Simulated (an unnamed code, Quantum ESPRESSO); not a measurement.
# Mode couplings of AlAu in the L11 ordering in a second program, part 3 of 6

Each step names its level of theory.

So far, highest frequency, solved or plainly interpolated (cm⁻¹): step 4 (second program, linear response: Methfessel–Paxton smearing …) 304. The relaxed cell has a = 3.162, c = 12.045 Å (conventional setting).

The structure was built from a prototype and need not be the compound's stable phase.

## 5. Ground state with pw.x

Level of this step: DFT PBE, scalar-relativistic, plane waves, GBRV ultrasoft pseudopotentials (Quantum ESPRESSO).

ph.x needs a tightly converged ground state on the same k mesh; the cell is that of the step before.

The input, pw.in:

```
&control
   calculation = 'scf'
   prefix = 'x'
   outdir = './tmp'
   pseudo_dir = './pseudo'
   tprnfor = .true.
   tstress = .true.
/
&system
   ibrav = 0
   nat = 2
   ntyp = 2
   ecutwfc = 30.0
   ecutrho = 240.0
   occupations = 'smearing'
   smearing = 'mp'
   degauss = 0.01469973
   nbnd = 16
/
&electrons
   conv_thr = 1.0d-11
   mixing_beta = 0.5
/
ATOMIC_SPECIES
 Al     26.9815  Al.upf
 Au    196.9666  Au.upf
CELL_PARAMETERS angstrom
     3.808846962    1.572705407    1.572705407
     1.572705407    3.808846962    1.572705407
     1.572705407    1.572705407    3.808846962
ATOMIC_POSITIONS crystal
 Al     0.000000000   0.000000000   0.000000000
 Au     0.500000000   0.500000000   0.500000000
K_POINTS automatic
 8 8 8 0 0 0
```

Launch:

```bash
> OMP_NUM_THREADS=1 mpirun -n 4 pw.x -nk 4 -in pw.in > pw.x.log
```

Output:

```text
[banner, memory and clock lines left out]
Program PWSCF v.7.5

     Message from routine setup:
     using ibrav=0 with symmetry is DISCOURAGED, use correct ibrav instead

     G-vector sticks info

     bravais-lattice index     =            0
     lattice parameter (alat)  =       8.3350  a.u.
     unit-cell volume          =     234.6637 (a.u.)^3
     number of atoms/cell      =            2
     number of atomic types    =            2
     number of electrons       =        14.00
     number of Kohn-Sham states=           16
     kinetic-energy cutoff     =      30.0000  Ry
     charge density cutoff     =     240.0000  Ry
     scf convergence threshold =      1.0E-11
     mixing beta               =       0.5000
     number of iterations used =            8  plain     mixing
     Exchange-correlation= SLA  PW   PBE  PBE
                           (   1   4   3   4   0   0   0)

     celldm(1)=   8.334982  celldm(2)=   0.000000  celldm(3)=   0.000000
     celldm(4)=   0.000000  celldm(5)=   0.000000  celldm(6)=   0.000000

     crystal axes: (cart. coord. in units of alat)
               a(1) = (   0.863550   0.356567   0.356567 )
               a(2) = (   0.356567   0.863550   0.356567 )
               a(3) = (   0.356567   0.356567   0.863550 )

     reciprocal axes: (cart. coord. in units 2 pi/alat)
               b(1) = (  1.526382 -0.446070 -0.446070 )
               b(2) = ( -0.446070  1.526382 -0.446070 )
               b(3) = ( -0.446070 -0.446070  1.526382 )

     PseudoPot. # 1 for Al read from file:
     ./pseudo/Al.upf
     Pseudo is Ultrasoft + core correction, Zval =  3.0
     Using radial grid of  893 points,  3 beta functions with:
                l(1) =   0
                l(2) =   1
                l(3) =   2
     Q(r) pseudized with  8 coefficients,  rinner =    0.900   0.900   0.900
                                                       0.900   0.900

     PseudoPot. # 2 for Au read from file:
     ./pseudo/Au.upf
     Pseudo is Ultrasoft + core correction, Zval = 11.0
     Using radial grid of  985 points,  7 beta functions with:
                l(1) =   0
                l(2) =   0
                l(3) =   1
                l(4) =   1
                l(5) =   2
                l(6) =   2
                l(7) =   3
     Q(r) pseudized with  6 coefficients,  rinner =    1.900   1.900   1.900
                                                       1.900   1.900   1.900
                                                       1.900

     atomic species   valence    mass     pseudopotential
     Al                3.00    26.98150     Al( 1.00)
     Au               11.00   196.96660     Au( 1.00)

     12 Sym. Ops., with inversion, found

   Cartesian axes

     site n.     atom                  positions (alat units)
         1        Al     tau(   1) = (   0.0000000   0.0000000   0.0000000  )
         2        Au     tau(   2) = (   0.7883426   0.7883426   0.7883426  )

     number of k points=    65  Methfessel-Paxton smearing, width (Ry)=  0.0147
                       cart. coord. in units 2pi/alat
        k(    1) = (   0.0000000   0.0000000   0.0000000), wk =   0.0039062
        k(    2) = (  -0.0557588  -0.0557588   0.1907978), wk =   0.0234375
        k(    3) = (  -0.1115175  -0.1115175   0.3815955), wk =   0.0234375
        k(    4) = (  -0.1672763  -0.1672763   0.5723933), wk =   0.0234375
        k(    5) = (   0.2230350   0.2230350  -0.7631911), wk =   0.0117188
        k(    6) = (  -0.1115175   0.1350390   0.1350390), wk =   0.0234375
        k(    7) = (  -0.1672763   0.0792803   0.3258368), wk =   0.0468750
        k(    8) = (  -0.2230350   0.0235215   0.5166346), wk =   0.0468750
        k(    9) = (   0.1672763   0.4138328  -0.8189498), wk =   0.0468750
        k(   10) = (   0.1115175   0.3580741  -0.6281521), wk =   0.0468750
        k(   11) = (   0.0557588   0.3023153  -0.4373543), wk =   0.0468750
        k(   12) = (   0.0000000   0.2465565  -0.2465565), wk =   0.0234375
        k(   13) = (  -0.2230350   0.2700780   0.2700780), wk =   0.0234375
        k(   14) = (  -0.2787938   0.2143193   0.4608758), wk =   0.0468750
        k(   15) = (   0.1115175   0.6046306  -0.8747086), wk =   0.0468750
        k(   16) = (   0.0557588   0.5488718  -0.6839108), wk =   0.0468750
[...]
k(   58) = (   0.7161481  -0.7631911  -0.2700780), wk =   0.0234375
        k(   59) = (   0.7161481  -0.5166346  -0.5166346), wk =   0.0234375
        k(   60) = (   0.2378408   0.2378408   0.2378408), wk =   0.0078125
        k(   61) = (   0.6281521   0.6281521  -1.0977436), wk =   0.0234375
        k(   62) = (   0.5723933   0.5723933  -0.9069459), wk =   0.0234375
        k(   63) = (   1.0184634  -0.7074323  -0.7074323), wk =   0.0234375
        k(   64) = (   0.9627046  -0.7631911  -0.5166346), wk =   0.0234375
        k(   65) = (  -0.3171210  -0.3171210  -0.3171210), wk =   0.0039062

     Dense  grid:    14743 G-vectors     FFT dimensions: (  45,  45,  45)

     Smooth grid:     5217 G-vectors     FFT dimensions: (  30,  30,  30)

     Check: negative core charge=   -0.000002

     Initial potential from superposition of free atoms

     starting charge      13.9974, renormalised to      14.0000
     Starting wfcs are   13 randomized atomic wfcs +    3 random wfcs

     Self-consistent Calculation

     iteration #  1     ecut=    30.00 Ry     beta= 0.50
     Davidson diagonalization with overlap
     ethr =  1.00E-02,  avg # of iterations =  5.7

     total energy              =    -121.63453543 Ry
     estimated scf accuracy    <       0.25224652 Ry

     iteration #  2     ecut=    30.00 Ry     beta= 0.50
     Davidson diagonalization with overlap
     ethr =  1.80E-03,  avg # of iterations =  2.0

     total energy              =    -121.71658294 Ry
     estimated scf accuracy    <       0.13398565 Ry

     iteration #  3     ecut=    30.00 Ry     beta= 0.50
     Davidson diagonalization with overlap
     ethr =  9.57E-04,  avg # of iterations =  1.0

     total energy              =    -121.73813602 Ry
     estimated scf accuracy    <       0.00162628 Ry

     iteration #  4     ecut=    30.00 Ry     beta= 0.50
     Davidson diagonalization with overlap
     ethr =  1.16E-05,  avg # of iterations =  5.5

     total energy              =    -121.73859614 Ry
     estimated scf accuracy    <       0.00066717 Ry

     iteration #  5     ecut=    30.00 Ry     beta= 0.50
     Davidson diagonalization with overlap
     ethr =  4.77E-06,  avg # of iterations =  1.7

[...]
0.9923   5.2679   6.5349   6.5349   7.0966   7.0966  10.4547  14.4151
    19.8728  19.8728  23.2085  23.4187  23.4187  24.9315  25.2543  27.1696

          k =-0.0558-0.0558 0.1908 (   654 PWs)   bands (ev):

     1.3484   5.4504   6.3765   6.7236   6.7415   7.0399  10.9672  14.7056
    17.8663  19.4736  21.4313  23.1659  24.4050  24.8309  24.9529  26.3710

          k =-0.1115-0.1115 0.3816 (   650 PWs)   bands (ev):

     2.3608   5.5663   6.1766   6.4060   6.8271   7.3022  11.7047  14.8115
    15.7414  18.9293  19.8410  20.2335  22.3071  24.8030  26.7203  27.1737

          k =-0.1673-0.1673 0.5724 (   659 PWs)   bands (ev):

     3.7668   5.2015   5.9844   6.6783   6.8781   7.9025  11.0507  13.4314
    17.2529  17.7321  18.7038  18.9040  20.3567  23.3253  26.5704  29.4376

          k = 0.2230 0.2230-0.7632 (   658 PWs)   bands (ev):

     4.5631   5.0415   6.1963   6.6150   6.9018   8.1862   9.9948  13.7198
    16.0953  18.1412  18.8198  19.4297  19.8383  21.2212  26.5430  30.8716

          k =-0.1115 0.1350 0.1350 (   652 PWs)   bands (ev):

     1.4030   5.4402   6.3646   6.7241   6.7270   7.0704  10.5657  15.1586
    18.3112  19.0088  21.3535  22.4099  24.1491  25.2875  26.3183  26.4702

          k =-0.1673 0.0793 0.3258 (   649 PWs)   bands (ev):

     2.1370   5.6893   6.0599   6.4185   6.8718   7.1955  10.8779  16.0163
    16.2815  17.5193  20.4170  22.3450  22.6600  24.0109  27.3589  28.3547

          k =-0.2230 0.0235 0.5166 (   655 PWs)   bands (ev):

     3.4030   5.4567   6.1946   6.2941   6.6650   7.8636  11.3065  13.2248
    16.6260  17.6703  18.9873  19.7666  22.2075  24.9551  26.1264  28.1219

          k = 0.1673 0.4138-0.8189 (   652 PWs)   bands (ev):

[...]
k = 0.1115 0.3581-0.6282 (   655 PWs)   bands (ev):

[...]
k = 0.0558 0.3023-0.4374 (   648 PWs)   bands (ev):

[...]
k = 0.0000 0.2466-0.2466 (   649 PWs)   bands (ev):

[...]
k =-0.2230 0.2701 0.2701 (   645 PWs)   bands (ev):

[...]
k =-0.2788 0.2143 0.4609 (   652 PWs)   bands (ev):

[...]
k = 0.1115 0.6046-0.8747 (   653 PWs)   bands (ev):

[...]
k = 0.0558 0.5489-0.6839 (   648 PWs)   bands (ev):

[...]
k = 0.0000 0.4931-0.4931 (   647 PWs)   bands (ev):

[...]
k =-0.3346 0.4051 0.4051 (   647 PWs)   bands (ev):

[...]
k = 0.0558 0.7954-0.9305 (   650 PWs)   bands (ev):

[...]
k = 0.0000 0.7397-0.7397 (   651 PWs)   bands (ev):

[...]
k = 0.4461-0.5402-0.5402 (   646 PWs)   bands (ev):

[...]
k = 0.0793 0.0793 0.0793 (   646 PWs)   bands (ev):

[...]
k = 0.0235 0.0235 0.2701 (   648 PWs)   bands (ev):

[...]
k =-0.0322-0.0322 0.4609 (   656 PWs)   bands (ev):

[...]
k = 0.3581 0.3581-0.8747 (   663 PWs)   bands (ev):

[...]
k = 0.3023 0.3023-0.6839 (   663 PWs)   bands (ev):

[...]
k = 0.2466 0.2466-0.4931 (   658 PWs)   bands (ev):

[...]
k = 0.1908 0.1908-0.3023 (   657 PWs)   bands (ev):

[...]
k =-0.0322 0.2143 0.2143 (   649 PWs)   bands (ev):

[...]
k =-0.0880 0.1586 0.4051 (   650 PWs)   bands (ev):

[...]
k = 0.3023 0.5489-0.9305 (   651 PWs)   bands (ev):

[...]
k = 0.2466 0.4931-0.7397 (   650 PWs)   bands (ev):

[...]
k =-0.1438 0.3494 0.3494 (   652 PWs)   bands (ev):

[...]
k = 0.6369-0.5959-0.5959 (   648 PWs)   bands (ev):

[...]
k = 0.5811-0.6517-0.4051 (   651 PWs)   bands (ev):

[...]
k = 0.5254-0.7074-0.2143 (   647 PWs)   bands (ev):

[...]
k = 0.4696-0.7632-0.0235 (   650 PWs)   bands (ev):

[...]
k = 0.5254-0.4609-0.4609 (   649 PWs)   bands (ev):

[...]
k = 0.4696-0.5166-0.2701 (   654 PWs)   bands (ev):

[...]
k = 0.4138-0.3258-0.3258 (   649 PWs)   bands (ev):

[...]
k = 0.1586 0.1586 0.1586 (   643 PWs)   bands (ev):

[...]
k = 0.1028 0.1028 0.3494 (   651 PWs)   bands (ev):

[...]
k = 0.4931 0.4931-0.9862 (   654 PWs)   bands (ev):

[...]
k = 0.4374 0.4374-0.7954 (   662 PWs)   bands (ev):

[...]
k = 0.3816 0.3816-0.6046 (   653 PWs)   bands (ev):

[...]
k = 0.0470 0.2936 0.2936 (   646 PWs)   bands (ev):

[...]
k = 0.4374 0.6839-1.0420 (   651 PWs)   bands (ev):

[...]
k = 0.3816 0.6282-0.8512 (   652 PWs)   bands (ev):

[...]
k = 0.3258 0.5724-0.6604 (   651 PWs)   bands (ev):

[...]
k = 0.8277-0.6517-0.6517 (   650 PWs)   bands (ev):

[...]
k = 0.7719-0.7074-0.4609 (   656 PWs)   bands (ev):

[...]
k = 0.7161-0.7632-0.2701 (   648 PWs)   bands (ev):

[...]
k = 0.7161-0.5166-0.5166 (   657 PWs)   bands (ev):

[...]
k = 0.2378 0.2378 0.2378 (   643 PWs)   bands (ev):

[...]
k = 0.6282 0.6282-1.0977 (   651 PWs)   bands (ev):

[...]
k = 0.5724 0.5724-0.9069 (   655 PWs)   bands (ev):

     3.9706   4.7427   6.3444   6.5208   6.8986   7.3310   7.7250  14.2842
    17.8540  19.7409  20.8266  23.2840  24.1523  24.9230  26.2277  26.5125

          k = 1.0185-0.7074-0.7074 (   650 PWs)   bands (ev):

     3.4076   4.1020   6.3606   6.5301   6.6799   7.1750   7.2764  17.9531
    19.0361  20.2445  21.8691  23.2471  23.6814  24.8197  25.4578  25.9070

          k = 0.9627-0.7632-0.5166 (   652 PWs)   bands (ev):

     3.9250   4.5186   6.1795   6.5295   6.9126   7.2526   7.5096  16.0487
    16.4370  21.3566  21.5840  23.0935  23.6266  24.9785  25.2755  26.5992

          k =-0.3171-0.3171-0.3171 (   644 PWs)   bands (ev):

     3.4019   3.5966   6.4584   6.4953   6.4953   7.2043   7.2043  20.0062
    20.9421  20.9421  21.4267  21.4267  24.0476  24.4727  25.2372  25.2372

     the Fermi energy is    11.4394 ev

!    total energy              =    -121.73874850 Ry
     estimated scf accuracy    <          1.2E-12 Ry
     smearing contrib. (-TS)   =       0.00005553 Ry
     internal energy E=F+TS    =    -121.73880403 Ry

     The total energy is F=E-TS. E is the sum of the following terms:
     one-electron contribution =      -3.14849413 Ry
     hartree contribution      =      15.29110104 Ry
     xc contribution           =     -66.49115240 Ry
     ewald contribution        =     -67.39025854 Ry

     convergence has been achieved in  11 iterations

     Forces acting on atoms (cartesian axes, Ry/au):

     atom    1 type  1   force =    -0.00000000   -0.00000000    0.00000000
     atom    2 type  2   force =     0.00000000   -0.00000000    0.00000000

     Total force =     0.000000     Total SCF correction =     0.000000

     Computing stress (Cartesian axis) and pressure

          total   stress  (Ry/bohr**3)                   (kbar)     P=       -3.28
  -0.00002228   0.00005055   0.00005055           -3.28        7.44        7.44
   0.00005055  -0.00002228   0.00005055            7.44       -3.28        7.44
   0.00005055   0.00005055  -0.00002228            7.44        7.44       -3.28

     XML data file, charge density, pseudopotentials, collected wavefunctions
```

Numbers from this step:

* pressure: -0.3280 GPa

With these potentials, mesh and smearing the cell is at -0.33 GPa.

(Part 3 of 6 ends here.)

[Logs are printed without paths, hosts, clocks, repeated set-up lines and the standing remarks that a program may print on its own settings, such as how far it seeks lower states.]

[Hosts, paths, dates, database ids (printed as entryN), source tags and the programs' standing remarks are cut or masked in the printed files.]
